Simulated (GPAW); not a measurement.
# Optical response of CuAu

Aim: the dielectric function of CuAu, and the optical constants that follow from it. The cell comes from an older database entry, whose edges can differ from later determinations, mostly by under a per cent.

Program: GPAW 26.7.0. Level of theory: DFT, PBE, plane-wave PAW (GPAW data sets), scalar-relativistic, RPA, optical limit. Results are calculated unless marked as measured.

The database entry behind the starting cell is an old determination (1936), so it need not match the best structure at ambient conditions.

### 1. The structure

It takes space group P4/mmm (No. 123, tetragonal). The conventional cell has a = 2.811 Å, b = 2.811 Å, c = 3.685 Å, α = 90.00°, β = 90.00°, γ = 90.00°. Nearest to Au lie 8 Cu at 2.71 Å and 4 Au at 2.81 Å. Nearest to Cu lie 8 Au at 2.71 Å and 4 Cu at 2.81 Å. Farther neighbours are not listed.

### 2. Ground state

First the ground state: is it a metal or has it a gap?

This step: DFT, PBE, plane-wave PAW (GPAW data sets), scalar-relativistic, ground state (GPAW 26.7.0).

gs.py reads:

```python
from ase import Atoms
from ase.dft.bandgap import bandgap
from gpaw import GPAW, PW, FermiDirac

atoms = Atoms(['Au', 'Cu'],
              cell=[[2.810749455200, 0.000000000000, 0.000000000000],
                    [0.000000000000, 2.810749455200, 0.000000000000],
                    [0.000000000000, 0.000000000000, 3.685000000000]],
              scaled_positions=[[0.000000000000, 0.000000000000, 0.000000000000],
                                [0.500000000000, 0.500000000000, 0.500000000000]],
              pbc=[True, True, True])
atoms.calc = GPAW(mode=PW(500), xc='PBE', kpts={'size': (8, 8, 6), 'gamma': True},
                  occupations=FermiDirac(0.05), maxiter=150, txt='gs.txt')
print('energy (eV)', atoms.get_potential_energy())
print('Fermi level (eV)', atoms.calc.get_fermi_level())
print('valence electrons', atoms.calc.get_number_of_electrons())
print('gap (eV)', bandgap(atoms.calc, output=None)[0])
print('direct gap (eV)', bandgap(atoms.calc, direct=True, output=None)[0])
atoms.calc.write('gs.gpw')
```

Run with:

```sh
$ OMP_NUM_THREADS=1 python gs.py
```

Numbers of over 12 decimals in the logs are rounded to 6 here.

Output:

```text
__  _  _
 | _ |_)|_||  |
 |__||  | ||/\| - 26.7.0

Versions:
  Python: 3.12.14
  ASE:    3.29.0
  Numpy:  2.5.5
  Scipy:  1.18.1
  Libxc:  7.0.0

Input parameters:
  mode=PW(ecut=500.0),
  kpts=MonkhorstPack(size=(8, 8, 6), gamma=True),
  maxiter=150,
  occupations=Occupations(name='fermi-dirac', width=0.05, fixmagmom=False),
  xc=XC(name='PBE')

Diagonalizing LCAO Hamiltonian
Converting LCAO to pw mode
   .------.
  /|      |
 * |      |
 | |  Cu  |
 | |      |
 | .------.
 |/      /
 Au-----*

Atoms  # Å, Bohr magnetons
|   | symbol |        x |        y |        z |    initial magnetic moments |
| 0 |     Au | 0.000000 | 0.000000 | 0.000000 | ( 0.0000,  0.0000,  0.0000) |
| 1 |     Cu | 1.405375 | 1.405375 | 1.842500 | ( 0.0000,  0.0000,  0.0000) |

Unit cell  # Å
| periodic |        x |        y |        z |  lengths |    angles |
|      yes | 2.810749 | 0.000000 | 0.000000 | 2.810749 | 90.000000 |
|      yes | 0.000000 | 2.810749 | 0.000000 | 2.810749 | 90.000000 |
|      yes | 0.000000 | 0.000000 | 3.685000 | 3.685000 | 90.000000 |

Number of symmetries: 16
Symmetry operations  # r_c * U_cc + t_c -> r_c
|    | kind |            matrix            |
|  0 |  E   |  1, 0, 0,  0, 1, 0,  0, 0, 1 |
|  1 |  σ   |  1, 0, 0,  0, 1, 0,  0, 0,-1 |
|  2 |  σ   |  1, 0, 0,  0,-1, 0,  0, 0, 1 |
|  3 |  C2  |  1, 0, 0,  0,-1, 0,  0, 0,-1 |
|  4 |  σ   |  0, 1, 0,  1, 0, 0,  0, 0, 1 |
|  5 |  C2  |  0, 1, 0,  1, 0, 0,  0, 0,-1 |
|  6 |  C4  |  0, 1, 0, -1, 0, 0,  0, 0, 1 |
|  7 |  S4  |  0, 1, 0, -1, 0, 0,  0, 0,-1 |
|  8 |  C4  |  0,-1, 0,  1, 0, 0,  0, 0, 1 |
|  9 |  S4  |  0,-1, 0,  1, 0, 0,  0, 0,-1 |
| 10 |  σ   |  0,-1, 0, -1, 0, 0,  0, 0, 1 |
| 11 |  C2  |  0,-1, 0, -1, 0, 0,  0, 0,-1 |
| 12 |  σ   | -1, 0, 0,  0, 1, 0,  0, 0, 1 |
| 13 |  C2  | -1, 0, 0,  0, 1, 0,  0, 0,-1 |
| 14 |  C2  | -1, 0, 0,  0,-1, 0,  0, 0, 1 |
| 15 |  i   | -1, 0, 0,  0,-1, 0,  0, 0,-1 |

BZ-sampling:
  Number of BZ points: 384
  Number of IBZ points: 60

  Monkhorst-Pack size: [8, 8, 6]
  Monkhorst-Pack shift: [0.0625, 0.0625, 0.083333]

K-points  # in reciprocal-cell coordinates
|     |                                coordinates |     weight |
|   0 | (  0.00000000,   0.00000000,   0.00000000) | 0.00260417 |
|   1 | (  0.00000000,   0.00000000,   0.16666667) | 0.00520833 |
|   2 | (  0.00000000,   0.00000000,   0.33333333) | 0.00520833 |
|   3 | (  0.00000000,   0.00000000,   0.50000000) | 0.00260417 |
|   4 | (  0.12500000,   0.00000000,   0.00000000) | 0.01041667 |
|   5 | (  0.12500000,   0.00000000,   0.16666667) | 0.02083333 |
|   6 | (  0.12500000,   0.00000000,   0.33333333) | 0.02083333 |
|   7 | (  0.12500000,   0.00000000,   0.50000000) | 0.01041667 |
|   8 | (  0.12500000,   0.12500000,   0.00000000) | 0.01041667 |
|   9 | (  0.12500000,   0.12500000,   0.16666667) | 0.02083333 |
| ... |                                            |            |
|  59 | (  0.50000000,   0.50000000,   0.50000000) | 0.00260417 |

Plane wave coefficients: 752
Cutoff: 500.0 eV

Spin-components: 1 (collinear spins)
Bands:           18
Projectors:      12
Spin-degeneracy: 2
Datatype:        complex128

Parallelization:
  kpt:    1
  domain: 1
  band:   1

Density:
  Valence electrons: 22.0
  Components: 1
  Grid points: [15 15 20]
  Charge: 0.0  # |e|

Potential:
  Grid points: [15 15 20]

species:
  Au:
    name:    Gold
    id:
    Z:       79.0
    valence: 11
    core:    68
    charge:  0.0  # [|e|]
    compensation charges:
      type: gauss
      rc: 0.42  # [Å]
      lmax: 2
    cutoffs:
      filter: 2.33  # [Å]
      core: 2.81  # [Å]
    projectors
    | kind |    occ | energy [eV] | rcut [Å] |
    |   6s |  1.000 |      -5.728 |    1.323 |
    |   6p |  0.000 |      -0.775 |    1.323 |
    |   5d | 10.000 |      -6.891 |    1.323 |
    |    s |        |      21.484 |    1.323 |
    |    p |        |      26.436 |    1.323 |
    |    d |        |      20.321 |    1.323 |

    Using partial waves for Au as LCAO basis

  Cu:
    name:    Copper
    id:
    Z:       29.0
    valence: 11
    core:    18
    charge:  0.0  # [|e|]
    compensation charges:
      type: gauss
      rc: 0.33  # [Å]
      lmax: 2
    cutoffs:
      filter: 2.06  # [Å]
      core: 2.43  # [Å]
    projectors
    | kind |    occ | energy [eV] | rcut [Å] |
    |   4s |  1.000 |      -4.609 |    1.164 |
    |   4p |  0.000 |      -0.698 |    1.164 |
    |   3d | 10.000 |      -5.039 |    1.058 |
    |    s |        |      22.603 |    1.164 |
    |    p |        |      26.513 |    1.164 |
    |    d |        |      22.172 |    1.058 |

    Using partial waves for Cu as LCAO basis

Reference energy: -561619.722950  # eV

eigensolver:
  PPCG
  Converge bands: occupied
  niter=2

density mixing:
  MSR1-Mixer
  Pratt-step length: 0.05
  Maximum mixing coefficient: 0.75
  Old densities: 10
  SVD Regularization: 0.005
  Good broyden scale: 1.0
  Trust region scale: 1.0
  Backstep threshold: 4.0
  History deletion threshold: 6.0
  Fourier metric: weight=20.0, sigma=0.015

occupation numbers:
  Fermi-Dirac:
    width: 0.0500  # eV

poisson solver:
  ecut: 4000.0  # eV

xc functional:
  name: PBE with 2 nearest neighbor stencil

convergence criteria:
- Maximum [total energy] change in last 3 cyles: 0.0005 eV / valence electron
- Maximum integral of absolute [dens]ity change: 0.0001 electrons / valence electron
- Maximum integral of absolute [eigenst]ate change: 4e-08 eV^2 / valence electron
maximum number of iterations: 150

SCF iterations
|iter     |      energy | eigst |  dens |
|iter:   1||   -7.914798 | -0.03 |       |
|iter:   2||   -7.609516 | -2.32 | -1.00 |
|iter:   3||   -7.010968 | -1.68 | -1.07 |
|iter:   4||   -6.902522 | -2.43 | -1.57 |
|iter:   5||   -6.891066 | -3.90 | -2.04 |
|iter:   6||   -6.885632 | -4.01 | -2.20 |
|iter:   7||   -6.885587c| -5.44 | -2.95 |
|iter:   8||   -6.885580c| -5.71 | -3.28 |
|iter:   9||   -6.885578c| -7.57c| -4.27c|

Converged in 9 steps
SCF loop duration: 11.205 s (1.245 s/step)
Energy contributions relative to reference atoms: (reference = -561619.722950)

Energy contributions:
  Kinetic:         -16.412147
  Coulomb:          12.671096
  Zero:              0.241644
  External:          0.000000
  Xc:               -3.383508
  Entropy:          -0.005326
  Spinorbit:         0.000000
  ----------------------------
  Free energy:      -6.888242
  Extrapolated:     -6.885578

dipole moment: (-9.697178, -9.697178, -12.713371)  # |e|*Ang

Fermi level: 9.247
Eigenvalues  # (at kpt = [0.000, 0.000, 0.000])
| band index |      eig [eV] | occ [0-2] |
|          0 |        -0.555 |     2.000 |
|        ... |               |           |
|          3 |         5.156 |     2.000 |
|          4 |         5.156 |     2.000 |
|          5 |         6.214 |     2.000 |
|          6 |         6.398 |     2.000 |
|          7 |         7.078 |     2.000 |
|          8 |         7.531 |     2.000 |
|          9 |         7.754 |     2.000 |
|         10 |         7.754 |     2.000 |
|         11 |        11.335 |     0.000 |
|         12 |        17.270 |     0.000 |
|         13 |        19.420 |     0.000 |
|         14 |        19.420 |     0.000 |
|         15 |        25.936 |     0.000 |
|         16 |        26.044 |     0.000 |
|         17 |        30.815 |     0.000 |

No gap
No difference between direct/indirect transitions

--- standard output ---
energy (eV) -6.885578
Fermi level (eV) 9.246645
valence electrons 22.0
gap (eV) 0.0
direct gap (eV) 0.0
```

It took 13 s on 1 thread of Arm Neoverse V1, shared host; peak memory 0.13 GiB.

Read-outs, printed or worked out from the files:

| Item | Value |
| --- | --- |
| energy | -6.886 eV |
| Fermi energy | 9.247 eV |
| electrons | 22 |

There are states at the Fermi level within the smearing, so the occupations stay smeared and the carriers get a Drude term.

### 3. Bands for the response

The response needs many more empty bands than the density does.

This step: DFT, PBE, plane-wave PAW (GPAW data sets), scalar-relativistic, bands at fixed density (GPAW 26.7.0).

nscf.py reads:

```python
from ase.dft.bandgap import bandgap
from gpaw import GPAW, FermiDirac

calc = GPAW('gs.gpw').fixed_density(kpts={'size': (15, 15, 12), 'gamma': True}, nbands=41, convergence={'bands': 35},
                                    occupations=FermiDirac(0.05), txt='nscf.txt')
print('gap (eV)', bandgap(calc, output=None)[0])
print('direct gap (eV)', bandgap(calc, direct=True, output=None)[0])
print('top band over the Fermi level (eV)', min(calc.get_eigenvalues(kpt=k)[34] for k in range(len(calc.get_ibz_k_points()))) - calc.get_fermi_level())
calc.write('full.gpw', mode='all')
```

Run with:

```sh
$ OMP_NUM_THREADS=1 python nscf.py
```

Output:

```text
Diagonalizing LCAO Hamiltonian
Converting LCAO to pw mode
convergence criteria:
- Maximum integral of absolute [eigenst]ate change: 4e-08 eV^2 / valence electron
maximum number of iterations: 150

SCF iterations
|iter     |      energy | eigst |  dens |
|iter:   1||             | +3.37 |       |
|iter:   2||             | +1.84 |       |
|iter:   3||             | +0.91 |       |
|iter:   4||             | -0.02 |       |
|iter:   5||             | -0.74 |       |
|iter:   6||             | -1.35 |       |
|iter:   7||             | -1.94 |       |
|iter:   8||             | -2.48 |       |
|iter:   9||             | -3.05 |       |
|iter:  10||             | -3.58 |       |
|iter:  11||             | -4.12 |       |
|iter:  12||             | -4.64 |       |
|iter:  13||             | -5.17 |       |
|iter:  14||             | -5.69 |       |
|iter:  15||             | -6.19 |       |
|iter:  16||             | -6.69 |       |
|iter:  17||             | -7.10 |       |
|iter:  18||             | -7.48c|       |
SCF steps: 18
  __  _  _
 | _ |_)|_||  |
 |__||  | ||/\| - 26.7.0

Versions:
  Python: 3.12.14
  ASE:    3.29.0
  Numpy:  2.5.5
  Scipy:  1.18.1
  Libxc:  7.0.0

Input parameters:
  mode=PW(ecut=500.0),
  convergence={'bands': 35},
  gpts=array([15, 15, 20]),
  kpts=MonkhorstPack(size=(15, 15, 12), gamma=True),
  maxiter=150,
  nbands=41,
  occupations=Occupations(name='fermi-dirac', width=0.05, fixmagmom=False),
  parallel={},
  xc=XC(name='PBE')

--- standard output ---
gap (eV) 0.0
direct gap (eV) 0.0
top band over the Fermi level (eV) 40.580551
```

Elapsed: 3.2 min, on 1 thread; peak memory 0.3 GiB.

(Part 1 of 2 ends here.)

[Machine, clock and banner lines and Python warnings are left out of the logs.]

[Logs are printed without paths, hosts, clocks, repeated set-up lines and the standing remarks that a program may print on its own settings, such as how far it seeks lower states.]

[Hosts, paths, dates, database ids (printed as entryN), source tags and the programs' standing remarks are cut or masked in the printed files.]
